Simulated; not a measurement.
# Honeycomb GaN monolayer in a perpendicular field, part 2 of 2

What dipole does a perpendicular field induce in the honeycomb GaN monolayer, and does the gap follow? A positive field points along +c.

Plane-wave DFT, PBE-D3(BJ), built-in PAW.

So far, gap on the k-mesh (eV): step 2 (relaxing the slab) 2.18.

## (3) Single point, field 0

A sawtooth potential applies the field, turning back in the middle of the vacuum. With the dipole correction the typed value is the field outside the slab. The induced dipole is small, so the SCF threshold is tight.

The cell differs from the one that the last finished run ended in (c 31.000 → 18.000 Å).

Input file input.yaml:

```yaml
crystal:
  lattice:
    - [3.2067065979, 0.0, 0.0]
    - [-1.603353299, 2.7770893763, 0.0]
    - [0.0, 0.0, 18.0]
  atoms:
    - { symbol: "N", position: [0.6666666667, 0.3333333333, 0.5] }
    - { symbol: Ga, position: [0.3333333333, 0.6666666667, 0.5] }
kpoints:
  mp_grid: { grid: [18, 18, 1] }
  band_path:
    path: [[0, 0, 0], [0.5, 0, 0], [0.33333333, 0.33333333, 0], [0, 0, 0]]
    npoints: 16
hamiltonian:
  xc: pbe
  dispersion: d3bj
scf:
  occupations: { method: fermi_dirac, width: 0.02585 }
  convergence: { dr2_threshold: 1.0e-10 }
efield:
  axis: 3
  dipole_correction: true
  ramp_position: 0.97
  ramp_width: 0.06
  amplitude: 0
output:
  dos: { projected: true, e_range: [-6, 5] }
  write_potential: true
  write_density: true
  volumetric_format: npy
  elf: true
```

Started as:

```
> dft run input.yaml --threads 2 --pin off --max-ram 3072MiB --backend cpu --events-out ev --progress --plain --runs-dir out
```

Numbers of over 12 decimals in the logs are rounded to 6 here.

Log:

```text
[...]
Crystal: 2 atoms, lattice volume = 160.296 Å³
Basis set: ecut = 420 eV, 3169 PW (Γ)
Bands: 13, of which v1, the nominal top of the filled ones, is band 9 counted from 1 (8 counted from 0)
Symmetry: 6 space group operations
k-points: 37 of 324 (time reversal used)
[...]
SCF iter   1: F=—  HF=-4167.382961 eV  |F-HF|=—  |Δ(HF+E_count)|=         —  Δρ=2.11e-3  dr2=5.97e-3  ethr=1.77e-3  p=-0.000 e·Å  D=-1.25e-15 V/Å  ΔV_dip=0.00 eV  dr2_dipole=5.07e-11  V_vac-E_F(+/−)=3.97/3.97 eV  ⟨swp⟩=6.5  Hψ=2946  notcnv=0
efield: sawtooth ramp at fractional position 0.9700 (set: `efield.ramp_position`, or a place that a band, a saddle search or an elastic batch's reference lends), width 0.0600; the density the first Hamiltonian is built on has a dipole p = -0.000 e·Å; the dipole correction subtracts the counter field D = -1.25e-15 V/Å, which shifts the + side's vacuum level by +0.00 eV against the − side's; the planar-averaged density in the ramp window peaks in size at 1.9e-5 e/Å³
[...]
SCF iter   2: F=—  HF=-4167.383469 eV  |F-HF|=—  |Δ(HF+E_count)|=   5.08e-4  Δρ=1.26e-3  dr2=2.49e-3  ethr=3.32e-5  p=-0.000 e·Å  D=-5.35e-6 V/Å  ΔV_dip=0.00 eV  dr2_dipole=2.52e-10  V_vac-E_F(+/−)=4.15/4.15 eV  ⟨swp⟩=2.5  Hψ=1280  notcnv=0
[...]
SCF iter   8: F=-4167.383530 eV  HF=-4167.383530 eV  |F-HF|=8.00e-11  |Δ(HF+E_count)|=   1.56e-9  Δρ=1.33e-7  dr2=5.23e-11  ethr=1.00e-12  p=0.000 e·Å  D=1.19e-6 V/Å  ΔV_dip=-0.00 eV  dr2_dipole=7.27e-12  V_vac-E_F(+/−)=4.18/4.18 eV  ⟨swp⟩=2.9  Hψ=1979  notcnv=0
SCF 1 converged in 8 iterations: F = -4167.383530 eV  dr2 = 5.23e-11
[...]
NSCF: frozen V_eff on 49 k-points
efield: sawtooth ramp at fractional position 0.9700 (kept from the solve that this one continues, or follows in the run), width 0.0600; the density the first Hamiltonian is built on has a dipole p = 0.000 e·Å; the dipole correction subtracts the counter field D = 1.19e-6 V/Å, which shifts the + side's vacuum level by -0.00 eV against the − side's; the planar-averaged density in the ramp window peaks in size at 6.4e-6 e/Å³
[...]
SCF converged after 8 iterations
Free energy (F): -4167.383530 eV
[...]
Internal energy: -4167.383530 eV  (E = F + TS)
E sigma→0 (E₀):  -4167.383530 eV
Fermi energy:    -2.099652 eV
Dipole field:    D = -0.000003 V/Å  (p = -0.000003 e·Å, saw-weighted, corrected)
Work function:   Φ+ = 4.1838 eV   Φ− = 4.1837 eV
Levels:          The Fermi level and band energies are counted from a zero that moves with the ramp; work functions are not
[...]
--- Band table (eV; the first three rows and the last of 37) ---
  k-point 0: bands = [... 5 lower, -15.6647, -5.7930, -3.4968, -3.4968, -1.0254, 1.5720, 1.8565, 2.6141]
  k-point 1: bands = [... 5 lower, -15.6482, -5.7439, -3.8013, -3.5616, -0.7968, 1.6144, 1.9306, 2.6878]
  k-point 2: bands = [... 5 lower, -15.5979, -5.5986, -4.5028, -3.7427, -0.3131, 1.7353, 2.1447, 2.9039]
  k-point 36: bands = [... 5 lower, -14.1281, -8.7630, -7.4684, -3.2094, 1.8752, 4.2091, 5.6767, 6.1543]
```

It took 5.6 s on 2 threads of Arm Neoverse V2, shared host; peak memory 0.4 GiB.

This step gave:

```yaml
dipole_along_the_normal: -2.53e-6 e·Å
gap_along_the_path: 2.184 eV
smallest_direct_gap_along_the_path: 2.471 eV
ionisation_energy_upper_face: 5.294 eV
electron_affinity_upper_face: 3.110 eV
gap_the_smaller_of_path_and_mesh: 2.184 eV
```

Running mean over a fixed 2.7 Å (it still follows the layers) of the planar mean; the ramp of the sawtooth is left out. Table of electron's electrostatic potential energy less the Fermi level by z:

| z (Å) | electron's electrostatic potential energy less the Fermi level (eV) |
| --- | --- |
| 2.88 | 4.18 |
| 3.17 | 4.18 |
| 3.60 | 4.18 |
| 3.89 | 4.18 |
| 4.18 | 4.18 |
| 4.46 | 4.18 |
| 4.90 | 4.18 |
| 5.18 | 4.18 |
| 5.47 | 4.17 |
| 5.90 | 4.14 |
| 6.19 | 4.09 |
| 6.48 | 3.96 |
| 6.91 | 3.39 |
| 7.20 | 2.40 |
| 7.49 | 0.770 |
| 7.78 | -1.15 |
| 8.21 | -3.35 |
| 8.50 | -4.03 |
| 8.78 | -4.28 |
| 9.22 | -4.28 |
| 9.50 | -4.03 |
| 9.79 | -3.35 |
| 10.22 | -1.15 |
| 10.51 | 0.770 |
| 10.80 | 2.40 |
| 11.09 | 3.39 |
| 11.52 | 3.96 |
| 11.81 | 4.09 |
| 12.10 | 4.14 |
| 12.53 | 4.17 |
| 12.82 | 4.18 |
| 13.10 | 4.18 |
| 13.54 | 4.18 |
| 13.82 | 4.18 |
| 14.11 | 4.18 |
| 14.40 | 4.18 |
| 14.83 | 4.18 |
| 15.12 | 4.18 |

The density of states has structure finer than the step of the table below, so its rows give means over 0.2 eV, whole bins alone (the curve runs from -6 to 3.07 eV). Peaks (eV: height): -3.08: 2.07, -2.50: 2.13, -1.45: 3.49.

Density of states against energy, zero at the Fermi level of the run, which the smearing sets inside the gap; means over each step:

| energy (eV) | density of states (states/eV a cell) |
| --- | --- |
| -5.8 | 0.415 |
| -5.6 | 0.362 |
| -5.4 | 0.358 |
| -5.2 | 0.562 |
| -5.0 | 0.557 |
| -4.8 | 0.590 |
| -4.6 | 0.603 |
| -4.4 | 0.621 |
| -4.2 | 0.653 |
| -4.0 | 0.691 |
| -3.8 | 0.752 |
| -3.6 | 1.36 |
| -3.4 | 1.42 |
| -3.2 | 1.42 |
| -3.0 | 1.86 |
| -2.8 | 1.40 |
| -2.6 | 0.722 |
| -2.4 | 1.59 |
| -2.2 | 1.24 |
| -2.0 | 1.28 |
| -1.8 | 1.40 |
| -1.6 | 1.72 |
| -1.4 | 1.91 |
| -1.2 | 0.970 |
| -1.0 | 0.00807 |
| -0.8 | 0 |
| -0.6 | 0 |
| -0.4 | 0 |
| -0.2 | 0 |
| 0.0 | 0 |
| 0.2 | 0 |
| 0.4 | 0 |
| 0.6 | 0 |
| 0.8 | 0 |
| 1.0 | 0.00175 |
| 1.2 | 0.0863 |
| 1.4 | 0.121 |
| 1.6 | 0.147 |
| 1.8 | 0.173 |
| 2.0 | 0.198 |
| 2.2 | 0.227 |
| 2.4 | 0.258 |
| 2.6 | 0.286 |
| 2.8 | 0.318 |

The projected DOS per atom has structure finer than the step of the table below, so its rows give means over 0.25 eV, whole bins alone (the curve runs from -5.96 to 3.04 eV). Peaks (eV: height): -3.080: 0.931, -2.450: 0.952, -1.460: 1.28.

Layers: GaN from below. Projected DOS per atom against energy from the Fermi level; means over each step:

| energy from the Fermi level (eV) | projected DOS per atom (states/eV) |
| --- | --- |
| -5.75 | 0.200 |
| -5.50 | 0.175 |
| -5.25 | 0.253 |
| -5.00 | 0.280 |
| -4.75 | 0.295 |
| -4.50 | 0.304 |
| -4.25 | 0.320 |
| -4.00 | 0.344 |
| -3.75 | 0.446 |
| -3.50 | 0.718 |
| -3.25 | 0.705 |
| -3.00 | 0.883 |
| -2.75 | 0.541 |
| -2.50 | 0.631 |
| -2.25 | 0.634 |
| -2.00 | 0.637 |
| -1.75 | 0.726 |
| -1.50 | 0.987 |
| -1.25 | 0.532 |
| -1.00 | 0.0494 |
| -0.75 | 0 |
| -0.50 | 0 |
| -0.25 | 0 |
| 0.00 | 0 |
| 0.25 | 0 |
| 0.50 | 0 |
| 0.75 | 0 |
| 1.00 | 0.00360 |
| 1.25 | 0.0435 |
| 1.50 | 0.0589 |
| 1.75 | 0.0726 |
| 2.00 | 0.0856 |
| 2.25 | 0.100 |
| 2.50 | 0.115 |
| 2.75 | 0.129 |

Electronic bands along the path, in eV, zero at the Fermi level of the run, which the smearing sets inside the gap:

| point | band 7 | band 8 | band 9 | band 10 | band 11 | band 12 | band 13 |
| --- | --- | --- | --- | --- | --- | --- | --- |
| Γ | -3.69 | -1.40 | -1.40 | 1.07 | 3.67 | 3.96 | 4.71 |
| halfway | -4.62 | -2.78 | -2.37 | 3.07 | 4.25 | 5.24 | 5.93 |
| M | -7.19 | -3.19 | -1.45 | 3.67 | 4.16 | 7.16 | 8.14 |
| halfway | -6.98 | -4.27 | -1.30 | 3.82 | 5.34 | 7.43 | 8.13 |
| K | -6.66 | -5.37 | -1.11 | 3.97 | 6.31 | 7.78 | 8.25 |
| halfway | -5.00 | -3.03 | -2.51 | 3.66 | 4.30 | 5.71 | 6.20 |
| Γ | -3.69 | -1.40 | -1.40 | 1.07 | 3.67 | 3.96 | 4.71 |

The electronic bands as a text plot (rows in eV, shown from -7.2 to 4.7 only):

```
    4.5 |+   +++   +++         +++               ++++++  ++++   +
    4.0 |++++++++++   +++++++++  +++++++++++++++++++   ++++++++++
    3.5 |++         ++      +++++                   +++        ++
    3.0 |        +++                                   ++
    2.5 |       +                                        +
    2.0 |    +++                                          +++
    1.5 |  ++                                                ++
    1.0 |++                                                    ++
    0.5 |
    0.0 |
   -0.5 |
   -1.0 |                            ********
   -1.5 |******          ************        ***            *****
   -2.0 |  **  ****   ***                       ***      *** **
   -2.5 |    **    ***                             ******   *
   -3.0 |      *****  *********                     ********
   -3.5 |********              ***                 *     ********
   -4.0 |        **               *             ***    **
   -4.5 |          *               **          *      *
   -5.0 |           *                **     ***     **
   -5.5 |            *                 *****       *
   -6.0 |             **                        ***
   -6.4 |               *              *********
   -6.9 |                **************
         Γ                   M           K                      Γ
```

Valence density in the ca plane at fractional y = 0.333, with atoms of N within 0.2 Å of it. It is the smooth field of the valence electrons, not physical close to the nuclei.

Values in e/Å³, 5 rows by 16 columns, each cell a mean:
```
0.0 0.0 0.0 0.0 0.0 0.0 0.0 0.7 0.9 0.0 0.0 0.0 0.0 0.0 0.0 0.0
0.0 0.0 0.0 0.0 0.0 0.0 0.0 1.5 2.1 0.1 0.0 0.0 0.0 0.0 0.0 0.0
0.0 0.0 0.0 0.0 0.0 0.0 0.0 0.7 1.0 0.1 0.0 0.0 0.0 0.0 0.0 0.0
0.0 0.0 0.0 0.0 0.0 0.0 0.0 0.2 0.3 0.0 0.0 0.0 0.0 0.0 0.0 0.0
0.0 0.0 0.0 0.0 0.0 0.0 0.0 0.2 0.3 0.0 0.0 0.0 0.0 0.0 0.0 0.0
```
Columns run along c (18.0 Å), rows up along a (3.2 Å). Atoms in or near the plane, at fractional coordinates: N at (0.50, 0.67).

Electrostatic potential energy in the ca plane at fractional y = 0.333, with atoms of N within 0.2 Å of it. With pseudopotentials it is smooth inside the atoms' cores, unlike the true potential.

Values in units of 1e0 eV, 5 rows by 16 columns, each cell a mean:
```
 2.1  2.1  2.1  2.1  2.1  2.1  2.2 -3.4 -5.6  2.2  2.1  2.1  2.1  2.1  2.1  2.1
 2.1  2.1  2.1  2.1  2.1  2.2  2.5 -6.4 -9.0  2.4  2.2  2.1  2.1  2.1  2.1  2.1
 2.1  2.1  2.1  2.1  2.1  2.1  2.2 -3.6 -5.8  2.2  2.1  2.1  2.1  2.1  2.1  2.1
 2.1  2.1  2.1  2.1  2.1  2.0  1.5 -4.2 -5.9  1.1  2.0  2.1  2.1  2.1  2.1  2.1
 2.1  2.1  2.1  2.1  2.1  2.0  1.5 -4.2 -5.9  1.1  2.0  2.1  2.1  2.1  2.1  2.1
```
Columns run along c (18.0 Å; values clipped at the 3rd and 97th percentile), rows up along a (3.2 Å). Atoms in or near the plane, at fractional coordinates: N at (0.50, 0.67).

ELF in the ca plane at fractional y = 0.333, with atoms of N within 0.2 Å of it. It is the smooth field of the valence electrons, not physical close to the nuclei.

Values, 5 rows by 16 columns, each cell a mean:
```
0.00 0.00 0.00 0.00 0.00 0.01 0.21 0.66 0.70 0.29 0.03 0.00 0.00 0.00 0.00 0.00
0.00 0.00 0.00 0.00 0.00 0.03 0.32 0.69 0.60 0.42 0.05 0.00 0.00 0.00 0.00 0.00
0.00 0.00 0.00 0.00 0.00 0.02 0.22 0.67 0.70 0.30 0.03 0.00 0.00 0.00 0.00 0.00
0.00 0.00 0.00 0.00 0.00 0.00 0.08 0.26 0.28 0.11 0.01 0.00 0.00 0.00 0.00 0.00
0.00 0.00 0.00 0.00 0.00 0.00 0.07 0.24 0.26 0.10 0.01 0.00 0.00 0.00 0.00 0.00
```
Columns run along c (18.0 Å), rows up along a (3.2 Å). Atoms in or near the plane, at fractional coordinates: N at (0.50, 0.67).

The gap is 2.18 eV, with the valence edge 5.29 eV and the conduction edge 3.11 eV under the upper vacuum level.

## (4) Single point, field 0.1 V/Å

Edit input.yaml of step 3 so:

```diff
@@ -24,5 +24,4 @@
   ramp_width: 0.06
-  amplitude: 0
+  amplitude: 0.1
 output:
-  dos: { projected: true, e_range: [-6, 5] }
   write_potential: true
@@ -30,2 +29 @@
   volumetric_format: npy
-  elf: true
```

Log:

```text
[...]
Crystal: 2 atoms, lattice volume = 160.296 Å³
Basis set: ecut = 420 eV, 3169 PW (Γ)
Bands: 13, of which v1, the nominal top of the filled ones, is band 9 counted from 1 (8 counted from 0)
Symmetry: 6 space group operations
k-points: 37 of 324 (time reversal used)
[...]
--- Band table (eV; the first three rows and the last of 37) ---
  k-point 0: bands = [... 5 lower, -15.6652, -5.7937, -3.4973, -3.4973, -1.0274, 1.4390, 1.9112, 2.5126]
  k-point 1: bands = [... 5 lower, -15.6488, -5.7446, -3.8019, -3.5622, -0.7990, 1.4927, 1.9693, 2.5890]
  k-point 2: bands = [... 5 lower, -15.5984, -5.5993, -4.5034, -3.7433, -0.3161, 1.6430, 2.1404, 2.8123]
  k-point 36: bands = [... 5 lower, -14.1287, -8.7636, -7.4689, -3.2100, 1.8743, 4.2086, 5.6675, 6.1599]
[key lines of the parts left out:]
SCF converged after 11 iterations
Free energy (F): -4167.384165 eV
Fermi energy:    -2.100914 eV
Dipole field:    D = 0.014331 V/Å  (p = 0.012695 e·Å, saw-weighted, corrected)
```

It took 6.2 s on 2 threads; peak memory 0.38 GiB.

The dipole is 0.0127 e·Å, and the gap 2.183 eV.

## (5) Atoms held, field -0.1 V/Å

Edit input.yaml of step 4 so:

```diff
@@ -24,3 +24,3 @@
   ramp_width: 0.06
-  amplitude: 0.1
+  amplitude: -0.1
 output:
```

Log:

```text
[...]
Crystal: 2 atoms, lattice volume = 160.296 Å³
Basis set: ecut = 420 eV, 3169 PW (Γ)
Bands: 13, of which v1, the nominal top of the filled ones, is band 9 counted from 1 (8 counted from 0)
Symmetry: 6 space group operations
k-points: 37 of 324 (time reversal used)
[...]
--- Band table (eV; the first three rows and the last of 37) ---
  k-point 0: bands = [... 5 lower, -15.6652, -5.7937, -3.4973, -3.4973, -1.0274, 1.4390, 1.9112, 2.5125]
  k-point 1: bands = [... 5 lower, -15.6488, -5.7446, -3.8019, -3.5622, -0.7990, 1.4927, 1.9693, 2.5890]
  k-point 2: bands = [... 5 lower, -15.5984, -5.5993, -4.5034, -3.7433, -0.3161, 1.6430, 2.1404, 2.8123]
  k-point 36: bands = [... 5 lower, -14.1287, -8.7636, -7.4689, -3.2100, 1.8743, 4.2086, 5.6675, 6.1599]
[key lines of the parts left out:]
SCF converged after 11 iterations
Free energy (F): -4167.384165 eV
Fermi energy:    -2.100914 eV
Dipole field:    D = -0.014331 V/Å  (p = -0.012695 e·Å, saw-weighted, corrected)
```

Run time: 6.2 s. Hardware: 2 threads; peak memory 0.38 GiB.

The dipole is -0.0127 e·Å, and the gap 2.183 eV.

## (6) Response, atoms held

This step: plane-wave DFT, PBE-D3(BJ), built-in PAW; response to a field along the normal, atoms held.

The dipoles give the slope, and the difference of two potentials shows where the field is screened.

Numbers from this step:

```yaml
equivalent_conductor_thickness_p_eps_0ae: 2.580 Å
distance_between_the_outer_atoms: 0 Å
```

Dipole of the cell against applied field:

| applied field (V/Å) | dipole of the cell (e·Å) |
| --- | --- |
| -0.1000 | -0.0127 |
| 0.0000 | -2.5e-6 |
| 0.1000 | 0.0127 |

Local field over the applied field, running mean. From the potentials at -0.1 and 0.1 V/Å; running mean over 2.5 Å. The local field over applied field by z:

| z (Å) | local field over applied field |
| --- | --- |
| 4.03 | 0.999 |
| 4.32 | 0.999 |
| 4.61 | 0.998 |
| 4.90 | 0.996 |
| 5.04 | 0.994 |
| 5.33 | 0.988 |
| 5.62 | 0.979 |
| 5.90 | 0.962 |
| 6.19 | 0.935 |
| 6.48 | 0.891 |
| 6.77 | 0.826 |
| 7.06 | 0.739 |
| 7.20 | 0.689 |
| 7.49 | 0.585 |
| 7.78 | 0.485 |
| 8.06 | 0.388 |
| 8.35 | 0.297 |
| 8.64 | 0.228 |
| 8.93 | 0.196 |
| 9.07 | 0.196 |
| 9.36 | 0.228 |
| 9.65 | 0.297 |
| 9.94 | 0.388 |
| 10.22 | 0.485 |
| 10.51 | 0.585 |
| 10.80 | 0.689 |
| 10.94 | 0.739 |
| 11.23 | 0.826 |
| 11.52 | 0.891 |
| 11.81 | 0.935 |
| 12.10 | 0.962 |
| 12.38 | 0.979 |
| 12.67 | 0.988 |
| 12.96 | 0.994 |
| 13.10 | 0.996 |
| 13.39 | 0.998 |
| 13.68 | 0.999 |
| 13.97 | 0.999 |

Electrons, planar mean, per unit field. Induced electron density against z:

| z (Å) | induced electron density (e/Å³ per V/Å) |
| --- | --- |
| 4.5 | 7.3e-6 |
| 5.0 | 2.4e-5 |
| 5.5 | 7.6e-5 |
| 6.0 | 2.2e-4 |
| 6.5 | 5.9e-4 |
| 7.0 | 0.00144 |
| 7.5 | 0.00293 |
| 8.0 | 0.00389 |
| 8.5 | 0.00117 |
| 9.0 | 0 |
| 9.5 | -0.00117 |
| 10.0 | -0.00389 |
| 10.5 | -0.00293 |
| 11.0 | -0.00144 |
| 11.5 | -5.9e-4 |
| 12.0 | -2.2e-4 |
| 12.5 | -7.6e-5 |
| 13.0 | -2.4e-5 |
| 13.5 | -7.3e-6 |

The smaller of the gaps on the path and on the k-mesh, counted as 0 under 0.03 eV. The gap stays at 2.18 eV for applied field from -0.1 to 0.1 V/Å.

By hand: between -0.1 and 0.1 V/Å the dipole changes by 0.02539 e·Å, a slope of 0.1270 e·Å²/V. A perfect conductor of thickness t has p = ε₀AEt, so t = 180.95 × 0.1270 / 8.905 = 2.58 Å (e/ε₀ = 180.95 V·Å, A in Å²).

The induced dipole is that of a conductor 2.58 Å thick.

## (7) Results

| Property | Result |
| --- | --- |
| gap without field | 2.18 eV |
| ionisation energy, upper face | 5.29 eV |
| electron affinity, upper face | 3.11 eV |
| equivalent conductor thickness, atoms held | 2.58 Å |

In words: The induced dipole equals that of a perfect conductor 2.58 Å thick, for a flat layer of atoms; an out-of-plane ε follows only once a thickness t is chosen, by 1 − 1/ε = 2.58 Å / t. The gap stays within 0.01 eV of 2.18 eV over the fields run, up to 0.1 V/Å in size. Semilocal functionals give gaps that are too small, and excitons are not included. Spin-orbit coupling is left out.

[Logs are printed without paths, hosts, clocks, repeated set-up lines and the standing remarks that a program may print on its own settings, such as how far it seeks lower states.]

[Hosts, paths, dates, database ids (printed as entryN), source tags and the programs' standing remarks are cut or masked in the printed files.]

[Maps of the electrostatic potential energy from the program leave out the sawtooth potential of an applied field or a dipole correction, so their vacuum need not be flat; planar profiles and work functions include it.]

[The density of states shown here was stored with 400 of the rows of the run's finer table, so its peaks can read low, often by over a quarter, or be missed, and its means over a window can be off by a tenth or more.]
